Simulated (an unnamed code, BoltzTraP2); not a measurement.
# Strain and the band edges of NaAgBr2 (invented, CuAu-ordered zincblende type)

What does a small strain do to the gap and valleys of NaAgBr2 (invented, CuAu-ordered zincblende type)? The cell was relaxed beforehand at this level; its volume lies 0.8 % under that of the starting entry.

Main program and level: unnamed code; DFT PBEsol, scalar-relativistic, plane waves, PAW.

## Step 1: Starting point

The structure is tetragonal, space group P-4m2 (No. 115). The conventional cell has a = 4.546 Å, b = 4.546 Å, c = 6.114 Å, α = 90.00°, β = 90.00°, γ = 90.00°. Na has 4 Br at 2.81 Å nearest. Ag has 4 Br at 2.67 Å nearest. Br has 2 Ag at 2.67 Å and 2 Na at 2.81 Å nearest. Farther neighbours and most contacts between anions are not listed.

As a file:

```cif
data_structure
_symmetry_space_group_name_H-M 'P-4m2'
_symmetry_Int_Tables_number 115
_cell_length_a 4.5456
_cell_length_b 4.5456
_cell_length_c 6.1136
_cell_angle_alpha 90.000
_cell_angle_beta 90.000
_cell_angle_gamma 90.000
_cell_volume 126.32
loop_
_atom_site_label
_atom_site_type_symbol
_atom_site_symmetry_multiplicity
_atom_site_Wyckoff_symbol
_atom_site_fract_x
_atom_site_fract_y
_atom_site_fract_z
_atom_site_occupancy
Na1 Na 1 a 0.00000 0.00000 0.00000 1
Ag1 Ag 1 c 0.50000 0.50000 0.50000 1
Br1 Br 2 g 0.00000 0.50000 0.27152 1
```

## Step 2: Tight relaxation

The runs that follow take small differences, which need a base closer to rest than an ordinary relaxation gives.

Input file input.yaml:

```yaml
crystal:
  lattice:
    - [4.5455768765, 0.0, 0.0]
    - [0.0, 4.5455768765, 0.0]
    - [0.0, 0.0, 6.1136315505]
  atoms:
    - { symbol: Na, position: [0.0, 0.0, 0.0] }
    - { symbol: Ag, position: [0.5, 0.5, 0.5] }
    - { symbol: Br, position: [0.0, 0.5, 0.2715235715] }
    - { symbol: Br, position: [0.5, 0.0, 0.7284764285] }
kpoints:
  mp_grid: { grid: [6, 6, 4] }
hamiltonian:
  xc: pbesol
scf:
  occupations: { method: fixed }
output:
  forces: true
  stress: true
  eigenvalues: true
relax:
  adjacent_minimum: "off"
  f_tol: 0.001
  max_steps: 60
  cell: { stress_tol: 0.01 }
```

Started as:

```bash
$ dft run input.yaml --threads 2 --pin off --max-ram 5120MiB --backend cpu --events-out ev --progress --plain --runs-dir out
```

Numbers of over 12 decimals in the logs are rounded to 6 here.

The program printed:

```text
Engine: dft, x86_64-unknown-linux-gnu
Pseudopotentials: kind: paw
Pseudopotential: Na, paw, valence charge 9, recommended cutoff 420 eV (normal), Na.paw
Pseudopotential: Ag, paw, valence charge 19, recommended cutoff 420 eV (normal), Ag.paw
Pseudopotential: Br, paw, valence charge 7, recommended cutoff 420 eV (normal), Br.paw
Functional definition: PBEsol
  exchange = pbesol_x
[...]
F+E_penalty+E_count = -14474.52078494 eV   max|allowed force component| = 6.737e-4 eV/Å   (the final SCF, on the basis selected at the relaxed cell)
  cell:  # Å, volume = 126.3215 Å³
    - [4.5455768765, 0.0, 0.0]
    - [0.0, 4.5455768765, 0.0]
    - [0.0, 0.0, 6.1136315505]
  atoms:
    - { symbol: Na, position: [0.0, 0.0, 0.0] }
    - { symbol: Ag, position: [0.5, 0.5, 0.500000] }
    - { symbol: Br, position: [0.0, 0.5, 0.271524] }
    - { symbol: Br, position: [0.5, 0.0, 0.7284764285] }
[key lines of the parts left out:]
SCF converged after 7 iterations
Free energy (F): -14474.520785 eV
Fermi energy:    2.565004 eV
P = ⅓ Tr σ = -0.0083 GPa (-0.083 kbar)
```

Wall time 7.1 s (2 threads of Intel Xeon 6975P-C (Granite Rapids), shared host); peak memory 0.47 GiB.

Little changed from the start: no atom moved by 0.005 Å and no cell edge by 0.1 %.

Numbers from this step:

```
free energy                         : -14474.5208 eV
pressure                            : -0.008251 GPa
energy per atom                     : -3618.6302 eV
volume per atom                     : 31.58 Å³
VBM k                               : 0, 0, 0
CBM k                               : 0, 0, 0
gap on the ground-state mesh        : 2.129 eV
direct gap on the ground-state mesh : 2.129 eV
```

## Step 3: Curvature at the band edges

The curvature is taken from levels at small steps around each extremum, in 13 directions and at two step lengths.

input.yaml, the sections that differ from step 2:

```yaml
scf:
  occupations: { method: gaussian, width: 0.01 }
  n_extra_bands: 10
output:
  eigenvalues: true
  eigenstates:
    kpoints:
      - [0.0, 0.0, 0.0]
      - [0.005787608, 0.0, 0.0]
      - [0.0, 0.005787608, 0.0]
      - [0.0, 0.0, 0.007784117]
      - [0.004092457, 0.004092457, 0.0]
      - [0.004092457, -0.004092457, 0.0]
      - [0.004092457, 0.0, 0.005504202]
      - [0.004092457, 0.0, -0.005504202]
      [... 151 more points cut here ...]
checkpoint:
  read: start.run
  write: ck
  compress: false
  write_wavefunctions: false
  write_every: 100000
# crystal, kpoints, hamiltonian: as in step 2
# relax: removed
```

The program printed:

```text
Warning: checkpoint.read: basis.xc_grid differs: saved 2, current 1 (points along each axis for each point of the dense box; where the key is left out runs that use forces, runs that use the stress, dielectric runs by a finite field, finite-displacement phonons, runs of phonons.displacement_patterns under a GGA or a meta-GGA, phonons by method: dfpt, dielectric runs by the response, runs on support functions, runs on [...]
[...]
--- Band table (eV; the first three rows and the last of 30) ---
  k-point 0: bands = [... 17 lower, 1.0976, 2.5626, 2.5650, 2.5650, 4.6947, 7.1848, 8.4099, 10.7173, ... 6 higher]
  k-point 1: bands = [... 17 lower, 1.1084, 2.3275, 2.5235, 2.5235, 5.3240, 7.2399, 8.5689, 10.3131, ... 6 higher]
  k-point 2: bands = [... 17 lower, 1.1176, 2.1539, 2.4805, 2.4805, 6.2097, 6.9303, 8.9670, 9.6219, ... 6 higher]
  k-point 29: bands = [... 17 lower, 0.9616, 0.9616, 1.5502, 1.6347, 8.6018, 8.6500, 8.6500, 10.1570, ... 6 higher]
[key lines of the parts left out:]
SCF converged after 2 iterations
Free energy (F): -14474.520882 eV
Fermi energy:    3.629859 eV
```

It took 16 s on 2 threads; peak memory 0.62 GiB.

This step gave:

```
free energy                         : -14474.5209 eV
gap                                 : 2.130 eV
gap on the ground-state mesh        : 2.130 eV
direct gap on the ground-state mesh : 2.130 eV
least direct gap at the extrema     : 2.130 eV
```

Principal masses from central differences at 0.008 and 0.03 1/Å; none where several bands meet, where no mass tensor could be fitted or where the gap at the point is too small for a parabola. Band extrema:

| band | point | k1 | k2 | k3 | valleys in the zone | degeneracy | E - E_VBM (eV) | direct gap there (eV) | m1 (m_e) | m2 (m_e) | m3 (m_e) | DOS mass of one valley (m_e) | conductivity mass (m_e) | non-parabolicity (1/eV) |
| --- | --- | --- | --- | --- | --- | --- | --- | --- | --- | --- | --- | --- | --- | --- |
| conduction | Γ | 0 | 0 | 0 | 1 | 1 | 2.13 | 2.13 | 0.302 | 0.302 | 0.329 | 0.31 | 0.31 | - |
| valence | Γ | 0 | 0 | 0 | 1 | 2 | 0 | 2.13 | - | - | - | - | - | - |
| valence | R | 0 | -0.5 | -0.5 | 2 | 1 | -0.1019 | 3.823 | 1.13 | 1.22 | 10 | 2.4 | 1.66 | - |

The refined gap is 2.130 eV, within a few meV of the value on the ground-state mesh.

## Step 4: Strained cell: uniform, +0.5 %

Uniform scaling of the cell gives the volume potentials and the stiffness against it.

The cell differs from the one that the last finished run ended in (a 4.546 → 4.568 Å, b 4.546 → 4.568 Å, c 6.114 → 6.144 Å).

Input file input.yaml:

```yaml
crystal:
  lattice:
    - [4.5683047609, 0.0, 0.0]
    - [0.0, 4.5683047609, 0.0]
    - [0.0, 0.0, 6.1441997083]
  atoms:
    - { symbol: Na, position: [0.0, 0.0, 0.0] }
    - { symbol: Ag, position: [0.5, 0.5, 0.5] }
    - { symbol: Br, position: [0.0, 0.5, 0.2715235715] }
    - { symbol: Br, position: [0.5, 0.0, 0.7284764285] }
kpoints:
  mp_grid: { grid: [6, 6, 4] }
hamiltonian:
  xc: pbesol
scf:
  occupations: { method: gaussian, width: 0.01 }
  n_extra_bands: 8
output:
  forces: true
  stress: true
  eigenvalues: true
  eigenstates: { kpoints: [[0.0, 0.0, 0.0], [0.0, 0.0, 0.0]] }
  write_potential: true
  volumetric_format: npy
relax:
  adjacent_minimum: "off"
  f_tol: 0.002
  max_steps: 30
```

The program printed:

```text
[...]
k-point 29: bands = [... 17 lower, 0.8504, 0.8504, 1.4488, 1.5138, 8.4249, 8.5152, 8.5152, 9.9890, ... 4 higher]
--- Relaxed structure (3 steps of the walk, 3 accepted, 0 SCFs on fresh bases) ---
  F+E_penalty+E_count = -14474.51877219 eV   max|allowed force component| = 6.498e-6 eV/Å
  atoms:
    - { symbol: Na, position: [0, 0.0, 0.0] }
    - { symbol: Ag, position: [0.5, 0.5, 0.500000] }
    - { symbol: Br, position: [0, 0.5, 0.272716] }
    - { symbol: Br, position: [0.5, 0.0, 0.727284] }
[key lines of the parts left out:]
SCF converged after 4 iterations
Free energy (F): -14474.518772 eV
Fermi energy:    3.491636 eV
P = ⅓ Tr σ = -0.3268 GPa (-3.268 kbar)
```

Run time: 9.4 s. Hardware: 2 threads; peak memory 0.48 GiB.

Relaxation path:

| step | energy less that of the first step (eV) | largest force component (eV/Å) |
| --- | --- | --- |
| 1 | 0.0000 | 0.0272 |
| 2 | -0.0002 | 0.0030 |
| 3 | -0.0002 | 0.0000 |

Forces are held to the 8 operations that the run works with; a distortion that breaks them can't arise in this run.

The relaxed structure:

```xyz
4
Lattice="4.5683 0.0000 0.0000 0.0000 4.5683 0.0000 0.0000 0.0000 6.1442" Properties=species:S:1:pos:R:3 pbc="T T T"
Na    0.0000    0.0000    0.0000
Ag    2.2842    2.2842    3.0721
Br    0.0000    2.2842    1.6756
Br    2.2842    0.0000    4.4686
```

From the run's Fermi level; bands 1 to 21 are filled. Levels at the listed points:

| k1 | k2 | k3 | band 19 (eV) | band 20 (eV) | band 21 (eV) | band 22 (eV) | band 23 (eV) | band 24 (eV) |
| --- | --- | --- | --- | --- | --- | --- | --- | --- |
| 0 | 0 | 0 | -1.064 | -1.064 | -1.064 | 1.064 | 3.577 | 4.761 |
| 0 | 0 | 0 | -1.064 | -1.064 | -1.064 | 1.064 | 3.577 | 4.761 |

The pressure is -0.33 GPa.

## Step 5: Strained cell: uniform, -0.5 %

The same strain reversed: the difference of the two runs gives the linear term.

The cell differs from the one that the last finished run ended in (a 4.568 → 4.523 Å, b 4.568 → 4.523 Å, c 6.144 → 6.083 Å).

input.yaml, as its differences from that of step 4:

```diff
@@ -2,5 +2,5 @@
   lattice:
-    - [4.5683047609, 0.0, 0.0]
-    - [0.0, 4.5683047609, 0.0]
-    - [0.0, 0.0, 6.1441997083]
+    - [4.5228489921, 0.0, 0.0]
+    - [0.0, 4.5228489921, 0.0]
+    - [0.0, 0.0, 6.0830633927]
   atoms:
```

The program printed:

```text
[...]
Crystal: 4 atoms, lattice volume = 124.436 Å³
Basis set: ecut = 420 eV, 2445 PW (Γ), exchange–correlation on 64×64×90 points (8 copies of the dense FFT grid, shifted against one another)
Bands: 29, of which v1, the nominal top of the filled ones, is band 21 counted from 1 (20 counted from 0)
Symmetry: 8 space group operations
[...]
k-point 29: bands = [... 17 lower, 1.0746, 1.0746, 1.6543, 1.7586, 8.7843, 8.7870, 8.7870, 10.3272, ... 4 higher]
--- Relaxed structure (3 steps of the walk, 3 accepted, 0 SCFs on fresh bases) ---
  F+E_penalty+E_count = -14474.51886629 eV   max|allowed force component| = 2.927e-5 eV/Å
  atoms:
    - { symbol: Na, position: [0, 0.0, 0.0] }
    - { symbol: Ag, position: [0.5, 0.5, 0.5] }
    - { symbol: Br, position: [0, 0.5, 0.270396] }
    - { symbol: Br, position: [0.5, 0.0, 0.729604] }
[key lines of the parts left out:]
SCF converged after 4 iterations
Free energy (F): -14474.518866 eV
Fermi energy:    3.771568 eV
P = ⅓ Tr σ = 0.3378 GPa (3.378 kbar)
```

Run time: 10 s. Hardware: 2 threads; peak memory 0.48 GiB.

The steps of the relaxation:

| step | energy less that of the first step (eV) | largest force component (eV/Å) |
| --- | --- | --- |
| 1 | 0.0000 | 0.0279 |
| 2 | -0.0002 | 0.0042 |
| 3 | -0.0002 | 0.0000 |

Forces are held to the 8 operations that the run works with; a distortion that breaks them can't arise in this run.

Final coordinates:

```xyz
4
Lattice="4.5228 0.0000 0.0000 0.0000 4.5228 0.0000 0.0000 0.0000 6.0831" Properties=species:S:1:pos:R:3 pbc="T T T"
Na    0.0000    0.0000    0.0000
Ag    2.2614    2.2614    3.0415
Br    0.0000    2.2614    1.6448
Br    2.2614    0.0000    4.4382
```

From the run's Fermi level; bands 1 to 21 are filled. Levels at the listed points:

| k1 | k2 | k3 | band 19 (eV) | band 20 (eV) | band 21 (eV) | band 22 (eV) | band 23 (eV) | band 24 (eV) |
| --- | --- | --- | --- | --- | --- | --- | --- | --- |
| 0 | 0 | 0 | -1.071 | -1.065 | -1.065 | 1.065 | 3.532 | 4.797 |
| 0 | 0 | 0 | -1.071 | -1.065 | -1.065 | 1.065 | 3.532 | 4.797 |

The pressure is 0.34 GPa.

## Step 6: Strained cell: along x, +0.5 %

A stretch along x gives the potentials and stresses for that axis.

The cell differs from the one that the last finished run ended in (a 4.523 → 4.568 Å, b 4.523 → 4.546 Å, c 6.083 → 6.114 Å).

input.yaml, as its differences from that of step 5:

```diff
@@ -2,5 +2,5 @@
   lattice:
-    - [4.5228489921, 0.0, 0.0]
-    - [0.0, 4.5228489921, 0.0]
-    - [0.0, 0.0, 6.0830633927]
+    - [4.5683047609, 0.0, 0.0]
+    - [0.0, 4.5455768765, 0.0]
+    - [0.0, 0.0, 6.1136315505]
   atoms:
```

The program printed:

```text
[...]
Crystal: 4 atoms, lattice volume = 126.953 Å³
Basis set: ecut = 420 eV, 2477 PW (Γ), exchange–correlation on 64×64×90 points (8 copies of the dense FFT grid, shifted against one another)
Bands: 29, of which v1, the nominal top of the filled ones, is band 21 counted from 1 (20 counted from 0)
Symmetry: 4 space group operations
[...]
--- Relaxed structure (3 steps of the walk, 3 accepted, 0 SCFs on fresh bases) ---
  F+E_penalty+E_count = -14474.52045901 eV   max|allowed force component| = 8.515e-4 eV/Å
  atoms:
    - { symbol: Na, position: [-1.2474221858848118e-19, 0.0, -0.000559716] }
    - { symbol: Ag, position: [0.5, 0.5, 0.499209] }
    - { symbol: Br, position: [2.6101141205157566e-19, 0.5, 0.272695] }
    - { symbol: Br, position: [0.5, 0.0, 0.728656] }
[key lines of the parts left out:]
SCF converged after 6 iterations
Free energy (F): -14474.520459 eV
Fermi energy:    3.583869 eV
P = ⅓ Tr σ = -0.1202 GPa (-1.202 kbar)
```

It took 16 s on 2 threads; peak memory 0.53 GiB.

Relaxation path:

| step | energy less that of the first step (eV) | largest force component (eV/Å) |
| --- | --- | --- |
| 1 | 0.0000 | 0.0255 |
| 2 | -0.0001 | 0.0086 |
| 3 | -0.0002 | 0.0009 |

The run keeps the 4 symmetry operations that it works with, so distortions that break them were not tested.

Final coordinates:

```
Na Ag Br
1.0
     4.56830    0.00000    0.00000
     0.00000    4.54558    0.00000
     0.00000    0.00000    6.11363
Na Ag Br
1 1 2
Cartesian
  0.0000 0.0000 -0.0034
  2.2842 2.2728 3.0520
  0.0000 2.2728 1.6672
  2.2842 0.0000 4.4547
```

From the run's Fermi level; bands 1 to 21 are filled. Levels at the listed points:

| k1 | k2 | k3 | band 19 (eV) | band 20 (eV) | band 21 (eV) | band 22 (eV) | band 23 (eV) | band 24 (eV) |
| --- | --- | --- | --- | --- | --- | --- | --- | --- |
| 0 | 0 | 0 | -1.072 | -1.066 | -1.063 | 1.063 | 3.561 | 4.764 |
| 0 | 0 | 0 | -1.072 | -1.066 | -1.063 | 1.063 | 3.561 | 4.764 |

First to last step the energy falls by 0.000 eV; the largest move, 0.007 Å, is that of Br3.

## Step 7: Strained cell: along x, -0.5 %

The same strain reversed: the difference of the two runs gives the linear term.

The cell differs from the one that the last finished run ended in (a 4.568 → 4.523 Å).

input.yaml, as its differences from that of step 6:

```diff
@@ -2,3 +2,3 @@
   lattice:
-    - [4.5683047609, 0.0, 0.0]
+    - [4.5228489921, 0.0, 0.0]
     - [0.0, 4.5455768765, 0.0]
```

The program printed:

```text
[...]
Crystal: 4 atoms, lattice volume = 125.690 Å³
Basis set: ecut = 420 eV, 2453 PW (Γ), exchange–correlation on 64×64×90 points (8 copies of the dense FFT grid, shifted against one another)
Bands: 29, of which v1, the nominal top of the filled ones, is band 21 counted from 1 (20 counted from 0)
Symmetry: 4 space group operations
[...]
k-point 47: bands = [... 17 lower, 0.9905, 1.0174, 1.5822, 1.6759, 8.6618, 8.6898, 8.6901, 10.2140, ... 4 higher]
--- Relaxed structure (3 steps of the walk, 3 accepted, 0 SCFs on fresh bases) ---
  F+E_penalty+E_count = -14474.52051172 eV   max|allowed force component| = 5.439e-4 eV/Å
  atoms:
    - { symbol: Na, position: [0.0, 0.0, 0.000600772] }
    - { symbol: Ag, position: [0.5, 0.5, 0.500836] }
    - { symbol: Br, position: [0.0, 0.5, 0.270402] }
    - { symbol: Br, position: [0.5, 0.0, 0.728161] }
[key lines of the parts left out:]
SCF converged after 6 iterations
Free energy (F): -14474.520512 eV
Fermi energy:    3.680567 eV
P = ⅓ Tr σ = 0.1084 GPa (1.084 kbar)
```

Wall time 16 s (2 threads); peak memory 0.53 GiB; 31 s of CPU time.

Relaxation path:

| step | energy less that of the first step (eV) | largest force component (eV/Å) |
| --- | --- | --- |
| 1 | 0.0000 | 0.0258 |
| 2 | -0.0001 | 0.0089 |
| 3 | -0.0002 | 0.0005 |

The run keeps the 4 symmetry operations that it works with, so distortions that break them were not tested.

Final coordinates:

```xyz
4
Lattice="4.5228 0.0000 0.0000 0.0000 4.5456 0.0000 0.0000 0.0000 6.1136" Properties=species:S:1:pos:R:3 pbc="T T T"
Na    0.0000    0.0000    0.0037
Ag    2.2614    2.2728    3.0619
Br    0.0000    2.2728    1.6531
Br    2.2614    0.0000    4.4517
```

From the run's Fermi level; bands 1 to 21 are filled. Levels at the listed points:

| k1 | k2 | k3 | band 19 (eV) | band 20 (eV) | band 21 (eV) | band 22 (eV) | band 23 (eV) | band 24 (eV) |
| --- | --- | --- | --- | --- | --- | --- | --- | --- |
| 0 | 0 | 0 | -1.072 | -1.07 | -1.062 | 1.062 | 3.543 | 4.792 |
| 0 | 0 | 0 | -1.072 | -1.07 | -1.062 | 1.062 | 3.543 | 4.792 |

First to last step the energy falls by 0.000 eV; the largest move, 0.007 Å, is that of Br3.

(Continued in part 2 of 2.)

[Launcher and loader lines and one remark on files are left out of these logs.]

[Logs are printed without paths, hosts, clocks, repeated set-up lines and the standing remarks that a program may print on its own settings, such as how far it seeks lower states.]

[Hosts, paths, dates, database ids (printed as entryN), source tags and the programs' standing remarks are cut or masked in the printed files.]
